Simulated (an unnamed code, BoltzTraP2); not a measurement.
# Band extrema and thermoelectric coefficients of LiTlCl2 (invented, CuAu-ordered zincblende type), part 3 of 4

How do electrons and holes move in LiTlCl2 (invented, CuAu-ordered zincblende type)? Find the band edges, their curvature and the transport coefficients against doping.

unnamed code; DFT PBEsol, scalar-relativistic, plane waves, PAW.

So far, gap on the ground-state mesh (eV): step 2 (a first look on a coarse mesh) 2.11; step 3 (relaxing cell and atoms) 3.03; step 4 (relaxing cell and atoms, k-mesh 6×6×4, smearing width 0.02 eV) 2.88. The relaxed cell has a = 4.147, c = 6.795 Å (conventional setting).

## (5) Tight relaxation

The runs that follow take small differences, which need a base closer to rest than an ordinary relaxation gives.

The input, input.yaml:

```yaml
crystal:
  lattice:
    - [4.1472811224, 0.0, 0.0]
    - [0.0, 4.1472811224, 0.0]
    - [0.0, 0.0, 6.7949241266]
  atoms:
    - { symbol: Li, position: [0.0, 0.0, 0.0] }
    - { symbol: Tl, position: [0.5, 0.5, 0.5] }
    - { symbol: Cl, position: [0.0, 0.5, 0.1795371458] }
    - { symbol: Cl, position: [0.5, 0.0, 0.8204628542] }
kpoints:
  mp_grid: { grid: [6, 6, 4] }
hamiltonian:
  xc: pbesol
scf:
  occupations: { method: fixed }
output:
  forces: true
  stress: true
  eigenvalues: true
  write_density: true
  write_potential: true
  elf: true
  volumetric_format: npy
relax:
  adjacent_minimum: "off"
  f_tol: 0.001
  max_steps: 60
  cell: { stress_tol: 0.01 }
```

Command:

```sh
$ dft run input.yaml --threads 2 --pin off --max-ram 5120MiB --backend cpu --events-out ev --progress --plain --runs-dir out
```

Numbers of over 12 decimals in the logs are rounded to 6 here.

Output:

```text
[...]
Crystal: 4 atoms, lattice volume = 116.872 Å³
Basis set: ecut = 420 eV, 2271 PW (Γ), exchange–correlation on 60×60×96 points (8 copies of the dense FFT grid, shifted against one another)
Bands: 19, of which v1, the nominal top of the filled ones, is band 15 counted from 1 (14 counted from 0)
Symmetry: 8 space group operations
[...]
k-points: 30 of 144 (time reversal used)
[...]
SCF iter   1: F=—  HF=-13625.410090 eV  |F-HF|=—  |Δ(HF+E_count)|=         —  Δρ=3.42e-3  dr2=2.64e-2  ethr=1.77e-3  ⟨swp⟩=4.1  Hψ=2324  notcnv=0  defer=44
[...]
SCF iter   6: F=-13625.400133 eV  HF=-13625.400133 eV  |F-HF|=4.41e-8  |Δ(HF+E_count)|=   7.37e-7  Δρ=4.52e-6  dr2=2.80e-8  ethr=3.33e-10  ⟨swp⟩=10.9  Hψ=4376  notcnv=0
SCF 1 converged in 6 iterations: F = -13625.400133 eV  dr2 = 2.80e-8
[...]
relax step   1: F+E_penalty+E_count = -13625.40013295 eV  Δ(F+E_penalty+E_count) = +0.000e0 eV  max|allowed force component| = 3.807e-3 eV/Å  Δτ_max = 0.0000 Å  P = +0.012 GPa  Ω = 116.872 Å³  (6 SCF iters, dr2 threshold 1.00e-7 eV, accepted)
Crystal: 4 atoms, lattice volume = 116.911 Å³
[...]
SCF iter   5: F=-13625.400138 eV  HF=-13625.400138 eV  |F-HF|=2.86e-10  |Δ(HF+E_count)|=   1.21e-9  Δρ=3.37e-7  dr2=1.36e-10  ethr=3.02e-12  ⟨swp⟩=8.3  Hψ=3561  notcnv=0
SCF 2 converged in 5 iterations: F = -13625.400138 eV  dr2 = 1.36e-10
relax step   2: F+E_penalty+E_count = -13625.40013785 eV  Δ(F+E_penalty+E_count) = -4.901e-6 eV  max|allowed force component| = 8.603e-4 eV/Å  Δτ_max = 0.0009 Å  P = +0.008 GPa  Ω = 116.911 Å³  energy of the carried Pulay correction = -2.402e-6 eV  (5 SCF iters, dr2 threshold 9.06e-10 eV, accepted)
Crystal: 4 atoms, lattice volume = 116.953 Å³
[...]
SCF iter   5: F=-13625.400138 eV  HF=-13625.400138 eV  |F-HF|=1.16e-10  |Δ(HF+E_count)|=  8.91e-10  Δρ=2.05e-7  dr2=5.65e-11  ethr=1.22e-12  ⟨swp⟩=8.0  Hψ=3355  notcnv=0
SCF 3 converged in 5 iterations: F = -13625.400138 eV  dr2 = 5.65e-11
relax step   3: F+E_penalty+E_count = -13625.40013755 eV  Δ(F+E_penalty+E_count) = +2.998e-7 eV  max|allowed force component| = 3.646e-4 eV/Å  Δτ_max = 0.0006 Å  P = +0.001 GPa  Ω = 116.953 Å³  energy of the carried Pulay correction = -5.005e-6 eV  (5 SCF iters, dr2 threshold 3.65e-10 eV, accepted)
[...]
SCF iter   1: F=—  HF=-13625.400141 eV  |F-HF|=—  |Δ(HF+E_count)|=         —  Δρ=9.35e-7  dr2=4.63e-10  ethr=9.71e-8  ⟨swp⟩=3.0  Hψ=3919  notcnv=0  defer=59
eigensolver tolerance schedule: the retry pair's looser diagonalisation over-reported the residual by 62882.23 of it (diagonalisation noise at an unbounded share of the residual, at the tolerance the schedule requests for it); recorded, not acted on — ethr = c·dr2/N_el stays at c = 1.0e-1
SCF iter   2: F=—  HF=-13625.400143 eV  |F-HF|=—  |Δ(HF+E_count)|=   2.17e-6  Δρ=3.98e-7  dr2=1.01e-10  ethr=1.54e-12  ⟨swp⟩=4.4  Hψ=1619  notcnv=0  defer=31
[...]
SCF iter   4: F=-13625.400143 eV  HF=-13625.400143 eV  |F-HF|=3.64e-12  |Δ(HF+E_count)|=  7.64e-11  Δρ=2.53e-8  dr2=1.52e-12  ethr=1.00e-12  ⟨swp⟩=7.7  Hψ=3279  notcnv=0
SCF 4 converged in 4 iterations: F = -13625.400143 eV  dr2 = 1.52e-12
relax step   4: F+E_penalty+E_count = -13625.40014275 eV  Δ(F+E_penalty+E_count) = -5.198e-6 eV  max|allowed force component| = 3.629e-4 eV/Å  Δτ_max = 0.0000 Å  P = +0.001 GPa  Ω = 116.953 Å³  stress off target by 3.87e-3 GPa  SCF on the basis re-selected at this cell (its energy is not comparable with the rows above)  (4 SCF iters)
basis re-selected at this cell: Δ(F+E_penalty+E_count) = -5.198e-6 eV, ΔP = +0.000 GPa vs the last step (what re-selecting the basis moved, of the pressure what is left beyond the Pulay correction that the steps carried, after the strain that the cell walked since its last selection, with what the two solves' SCF thresholds leave and, on support functions, any second-order correction that the steps lacked; it is no m [...]
SCF converged after 4 iterations
Free energy (F): -13625.400143 eV
[...]
Internal energy: -13625.400143 eV  (E = F + TS)
E sigma→0 (E₀):  -13625.400143 eV
Fermi energy:    1.872180 eV
[...]
--- Forces (eV/Å), atoms counted from 1 ---
  atom   1  Li    -0.00000000    -0.00000000    -0.00000000
  atom   2  Tl     0.00000000     0.00000000     0.00000000
  atom   3  Cl    -0.00000000    -0.00000000    -0.00036293
  atom   4  Cl    -0.00000000    -0.00000000     0.00036293
  max |Σ_I F_I| component: 5.16e-16 eV/Å
--- Stress (GPa, compression-positive) ---
       -0.000872       0.000000      -0.000000
        0.000000      -0.000872      -0.000000
       -0.000000      -0.000000       0.003873
  P = ⅓ Tr σ = 0.0007 GPa (0.007 kbar)
--- Band table (eV; the first three rows and the last of 30) ---
  k-point 0: bands = [... 11 lower, 0.0918, 0.6910, 0.6910, 0.8198, 6.2271, 7.8092, 7.8092, 7.9895]
  k-point 1: bands = [... 11 lower, -0.0863, 0.6279, 0.6279, 1.3124, 5.8893, 7.7528, 7.8889, 7.8889]
  k-point 2: bands = [... 11 lower, -0.0276, 0.5550, 0.5550, 1.6967, 5.5023, 7.6872, 7.9733, 7.9733]
  k-point 29: bands = [... 11 lower, -0.2975, -0.2975, -0.2474, 1.8722, 5.5361, 5.5361, 8.1669, 8.6881]
--- Relaxed structure (3 steps of the walk, 3 accepted, 1 SCFs on fresh bases) ---
[...]
cell:  # Å, volume = 116.9528 Å³
    - [4.147496, 0.0, 0]
    - [0.0, 4.147496, 0.0]
    - [0, 0.0, 6.798903]
  atoms:
    - { symbol: Li, position: [0, 0.0, 0] }
    - { symbol: Tl, position: [0.5, 0.5, 0.500000] }
    - { symbol: Cl, position: [0, 0.5, 0.179764] }
    - { symbol: Cl, position: [0.5, 0.0, 0.820236] }
```

Elapsed: 6.8 s, on 2 threads of Intel Xeon 6975P-C (Granite Rapids), shared host; peak memory 0.43 GiB.

Little changed from the start: no atom moved by 0.005 Å and no cell edge by 0.1 %.

This step gave:

```yaml
pressure: 7.10e-4 GPa
volume_per_atom: 29.24 Å³
gap_on_the_ground_state_mesh: 2.878 eV
direct_gap_on_the_ground_state_mesh: 3.051 eV
```

ELF in the ac plane at fractional y = 0.000, with atoms of Li and Cl within 0.2 Å of it. It is the smooth field of the valence electrons, not physical close to the nuclei.

Ten even steps from '_' (0.02 × 1e-1) to '@' (9.79 × 1e-1), each cell a mean:
```
@@##__::##%%%%%%%%%%++..::%%
==....++%%%%%%%%%%%%%%==__::
____==##%%%%##**##%%%%##::__
__..**%%%%%%==::**%%%%##==__
__..++##%%%%**++##%%%%##==__
__..==**%%%%%%%%%%%%##**--__
____--++##%%%%%%%%##**==..__
____..::==++******++--::____
________..::::--::::..______
____________________________
____________________________
____________________________
____________________________
____________________________
____________________________
____________________________
____________________________
____________________________
____________________________
..____________..____________
@@**____..::====--::____::##
@@@@..__==****##**++::__==@@
```
Columns run along a (4.1 Å), rows up along c (6.8 Å). Atoms in or near the plane, at fractional coordinates: Li at (0.00, 0.00), Cl at (0.50, 0.82).

Electrostatic potential energy in the ac plane at fractional y = 0.000, with atoms of Li and Cl within 0.2 Å of it. With pseudopotentials it is smooth inside the atoms' cores, unlike the true potential.

Ten even steps from '0' (-41 eV) to '9' (7 eV), each cell a mean:
```
24789987899863
56898633479976
88997200038998
99996100028999
99996200038999
99998521369999
99999877799999
99999999999999
99999999999999
99999999999999
99999999999999
99999999999999
99999999999999
99999999999999
99999999999999
99999999999999
99999999999999
99999999999999
99999999999999
77899999999987
34799999999864
13689999999852
```
Columns run along a (4.1 Å; values clipped at the 3rd and 97th percentile), rows up along c (6.8 Å). Atoms in or near the plane, at fractional coordinates: Li at (0.00, 0.00), Cl at (0.50, 0.82).

Valence density in the ac plane at fractional y = 0.000, with atoms of Li and Cl within 0.2 Å of it. It is the smooth field of the valence electrons, not physical close to the nuclei.

Ten steps, logarithmic in the rise over the least value, from '_' (0.0 e/Å³) to '@' (7.8 e/Å³), each cell a mean:
```
%%##::::----======--::..==##
++--::::==++******++--::::==
__..::--++**********==--....
__..::--++**++::****==--..__
____..--++****++****==::..__
____..::==++******++--::..__
______..--==++++==--::..____
______....::----::::..______
________............________
____________________________
____________________________
____________________________
____________________________
____________________________
____________________________
____________________________
____________________________
____________________________
____________________________
::..______________________..
%%**..____..........____--##
@@%%::....::::::::......++@@
```
Columns run along a (4.1 Å), rows up along c (6.8 Å). Atoms in or near the plane, at fractional coordinates: Li at (0.00, 0.00), Cl at (0.50, 0.82).

## (6) Band mesh and path

Transport needs the bands over the whole zone. They are solved at fixed density on 14×14×10 points, with empty bands.

The input, input.yaml:

```yaml
crystal:
  lattice:
    - [4.1474957729, 0.0, 0.0]
    - [0.0, 4.1474957729, 0.0]
    - [0.0, 0.0, 6.798903344]
  atoms:
    - { symbol: Li, position: [0.0, 0.0, 0.0] }
    - { symbol: Tl, position: [0.5, 0.5, 0.5] }
    - { symbol: Cl, position: [0.0, 0.5, 0.1797636241] }
    - { symbol: Cl, position: [0.5, 0.0, 0.8202363759] }
kpoints:
  mp_grid: { grid: [6, 6, 4] }
  band_path:
    path:
      - [[0.0, 0.0, 0.0], [0.0, 0.5, 0.0], [0.5, 0.5, 0.0], [0.0, 0.0, 0.0], [0.0, 0.0, 0.5], [0.0, 0.5, 0.5], [0.5, 0.5, 0.5], [0.0, 0.0, 0.5]]
      - [[0.0, 0.5, 0.0], [0.0, 0.5, 0.5]]
      - [[0.5, 0.5, 0.0], [0.5, 0.5, 0.5]]
    npoints: 8
hamiltonian:
  xc: pbesol
scf:
  occupations: { method: gaussian, width: 0.01 }
  n_extra_bands: 10
output:
  eigenvalues: true
  boltztrap: { nscf_kmesh: [14, 14, 10] }
checkpoint:
  read: start.run
  write: ck
  compress: false
  write_wavefunctions: false
  write_every: 100000
```

Output:

```text
Warning: checkpoint.read: basis.xc_grid differs: saved 2, current 1 (points along each axis for each point of the dense box; where the key is left out runs that use forces, runs that use the stress, dielectric runs by a finite field, finite-displacement phonons, runs of phonons.displacement_patterns under a GGA or a meta-GGA, phonons by method: dfpt, dielectric runs by the response, runs on support functions, runs on [...]
[...]
Crystal: 4 atoms, lattice volume = 116.953 Å³
Basis set: ecut = 420 eV, 2271 PW (Γ)
Bands: 25, of which v1, the nominal top of the filled ones, is band 15 counted from 1 (14 counted from 0)
Symmetry: 8 space group operations
[...]
k-points: 30 of 144 (time reversal used)
[...]
SCF iter   3: F=-13625.400168 eV  HF=-13625.400168 eV  |F-HF|=2.62e-10  |Δ(HF+E_count)|=  1.13e-10  Δρ=2.89e-7  dr2=7.02e-11  ethr=1.00e-12  ⟨swp⟩=1.0  Hψ=1620  notcnv=0
SCF 1 converged in 3 iterations: F = -13625.400168 eV  dr2 = 7.02e-11
[...]
NSCF: frozen V_eff on 75 k-points
[...]
SCF converged after 3 iterations
Free energy (F): -13625.400168 eV
[...]
Internal energy: -13625.400168 eV  (E = F + TS)
E sigma→0 (E₀):  -13625.400168 eV
Fermi energy:    3.310982 eV
[...]
--- Band table (eV; the first three rows and the last of 30) ---
  k-point 0: bands = [... 11 lower, 0.0918, 0.6910, 0.6910, 0.8198, 6.2272, 7.8092, 7.8092, 7.9896, ... 6 higher]
  k-point 1: bands = [... 11 lower, -0.0863, 0.6279, 0.6279, 1.3124, 5.8894, 7.7529, 7.8889, 7.8889, ... 6 higher]
  k-point 2: bands = [... 11 lower, -0.0276, 0.5550, 0.5550, 1.6967, 5.5024, 7.6873, 7.9733, 7.9733, ... 6 higher]
  k-point 29: bands = [... 11 lower, -0.2975, -0.2975, -0.2474, 1.8722, 5.5361, 5.5361, 8.1669, 8.6882, ... 6 higher]
```

Run time: 12 s. Hardware: 2 threads; peak memory 0.6 GiB.

Numbers from this step:

- free energy: -13625.4002 eV

Electronic bands along the path, in eV, zero at the Fermi level of the run; v1 is the highest filled band, c1 the lowest empty one:

```csv
point,v4,v3,v2,v1,c1,c2,c3,c4
Γ,-3.22,-2.62,-2.62,-2.49,2.92,4.50,4.50,4.68
halfway,-3.32,-3.17,-2.66,-1.79,2.27,3.66,4.83,5.39
X,-3.52,-3.16,-2.73,-1.51,1.54,3.76,5.25,5.62
halfway,-3.61,-3.34,-3.10,-1.73,1.57,2.88,4.61,6.12
M,-3.53,-3.52,-3.37,-2.12,1.64,1.64,5.22,5.25
halfway,-3.68,-3.19,-2.92,-1.71,2.37,2.74,4.52,6.62
Γ,-3.22,-2.62,-2.62,-2.49,2.92,4.50,4.50,4.68
halfway,-3.40,-2.68,-2.68,-2.00,2.58,4.44,4.58,4.58
Z,-3.34,-2.76,-2.76,-1.61,2.19,4.38,4.66,4.66
halfway,-3.25,-3.13,-2.73,-1.85,2.52,3.13,4.83,5.30
R,-3.16,-3.12,-2.72,-2.40,1.44,4.18,5.02,5.81
halfway,-3.58,-3.21,-3.17,-1.77,1.79,3.10,4.87,5.43
A,-3.61,-3.61,-3.56,-1.44,2.23,2.23,4.86,5.38
halfway,-3.52,-3.31,-2.84,-1.79,2.78,2.79,4.09,6.08
Z,-3.34,-2.76,-2.76,-1.61,2.19,4.38,4.66,4.66
jump to X,-3.52,-3.16,-2.73,-1.51,1.54,3.76,5.25,5.62
halfway,-3.29,-3.16,-2.73,-1.87,1.49,3.97,5.13,5.68
R,-3.16,-3.12,-2.72,-2.40,1.44,4.18,5.02,5.81
jump to M,-3.53,-3.52,-3.37,-2.12,1.64,1.64,5.22,5.25
halfway,-3.57,-3.57,-3.54,-1.74,1.90,1.90,5.04,5.36
A,-3.61,-3.61,-3.56,-1.44,2.23,2.23,4.86,5.38
```

The path shows an indirect gap of 2.88 eV (valence top at A, conduction bottom at R). The least direct gap is 3.05 eV.

## (7) Effective masses

The curvature is taken from levels at small steps around each extremum, in 13 directions and at two step lengths.

input.yaml, the sections that differ from step 6:

```yaml
kpoints:
  mp_grid: { grid: [6, 6, 4] }
output:
  eigenvalues: true
  eigenstates:
    kpoints:
      - [0.0, -0.5, -0.5]
      - [0.005280756, -0.5, -0.5]
      - [0.0, -0.494719244, -0.5]
      - [0.0, -0.5, -0.491343367]
      - [0.003734058, -0.496265942, -0.5]
      - [0.003734058, -0.503734058, -0.5]
      - [0.003734058, -0.5, -0.493878836]
      - [0.003734058, -0.5, -0.506121164]
      [... 204 more points cut here ...]
# crystal, hamiltonian, scf, checkpoint: as in step 6
```

Output:

```text
[...]
Crystal: 4 atoms, lattice volume = 116.953 Å³
Basis set: ecut = 420 eV, 2271 PW (Γ)
Bands: 25, of which v1, the nominal top of the filled ones, is band 15 counted from 1 (14 counted from 0)
Symmetry: 8 space group operations
[...]
k-points: 30 of 144 (time reversal used)
[...]
SCF iter   3: F=-13625.400168 eV  HF=-13625.400168 eV  |F-HF|=2.62e-10  |Δ(HF+E_count)|=  1.13e-10  Δρ=2.89e-7  dr2=7.02e-11  ethr=1.00e-12  ⟨swp⟩=1.0  Hψ=1620  notcnv=0
SCF 1 converged in 3 iterations: F = -13625.400168 eV  dr2 = 7.02e-11
[...]
SCF converged after 3 iterations
Free energy (F): -13625.400168 eV
[...]
Internal energy: -13625.400168 eV  (E = F + TS)
E sigma→0 (E₀):  -13625.400168 eV
Fermi energy:    3.310982 eV
[...]
--- Band table (eV; the first three rows and the last of 30) ---
  k-point 0: bands = [... 11 lower, 0.0918, 0.6910, 0.6910, 0.8198, 6.2272, 7.8092, 7.8092, 7.9896, ... 6 higher]
  k-point 1: bands = [... 11 lower, -0.0863, 0.6279, 0.6279, 1.3124, 5.8894, 7.7529, 7.8889, 7.8889, ... 6 higher]
  k-point 2: bands = [... 11 lower, -0.0276, 0.5550, 0.5550, 1.6967, 5.5024, 7.6873, 7.9733, 7.9733, ... 6 higher]
  k-point 29: bands = [... 11 lower, -0.2975, -0.2975, -0.2474, 1.8722, 5.5361, 5.5361, 8.1669, 8.6882, ... 6 higher]
```

It took 10 s on 2 threads; peak memory 0.57 GiB.

Numbers from this step:

* gap: 2.878 eV
* least direct gap at the extrema: 3.051 eV

Principal masses from central differences at 0.008 and 0.03 1/Å; none where several bands meet, where no mass tensor could be fitted or where the gap at the point is too small for a parabola. Band extrema:

```csv
band,point,k1,k2,k3,valleys in the zone,degeneracy,E - E_VBM (eV),direct gap there (eV),m1 (m_e),m2 (m_e),m3 (m_e),DOS mass of one valley (m_e),conductivity mass (m_e),non-parabolicity (1/eV)
conduction,R,0,-0.5,-0.5,2,1,2.878,3.836,0.486,1.33,3.25,1.28,0.962,-
conduction,Z,0,0,-0.5,1,1,3.63,3.806,0.405,0.458,0.458,0.44,0.439,-
valence,A,-0.5,-0.5,-0.5,1,1,0,3.664,0.594,1.46,1.46,1.08,0.983,-
valence,X,0,-0.5,0,2,1,-0.0758,3.051,0.518,1.98,2.91,1.44,1.08,-
```

Cartesian directions of the cell. Directional masses, by row:

```csv
band,point,branch from the edge,offset from the edge (eV),m along 100 (m_e),m along 010 (m_e),m along 001 (m_e),m along 110 (m_e),m along 101 (m_e),m along 011 (m_e),m along 111 (m_e)
conduction,R,1,0,1.33,0.486,3.24,0.712,1.89,0.845,0.963
conduction,Z,1,0,0.458,0.458,0.405,0.458,0.43,0.43,0.439
valence,A,1,0,1.46,1.46,0.593,1.46,0.845,0.845,0.984
valence,X,1,0,2.89,1.98,0.517,2.36,0.88,0.821,1.08
```

The band alignment (eV, zero at the valence-band maximum):

```csv
,energy (eV)
conduction R,2.88
conduction Z,3.63
valence A,0.00
valence X,-0.08
```

The refined gap is 2.878 eV, within a few meV of the value on the ground-state mesh. Spin–orbit coupling is left out, and with these heavy atoms it can move the edges and change the masses.

(Part 3 of 4 ends here.)

[Launcher and loader lines and one remark on files are left out of these logs.]

[Logs are printed without paths, hosts, clocks, repeated set-up lines and the standing remarks that a program may print on its own settings, such as how far it seeks lower states.]

[Hosts, paths, dates, database ids (printed as entryN), source tags and the programs' standing remarks are cut or masked in the printed files.]
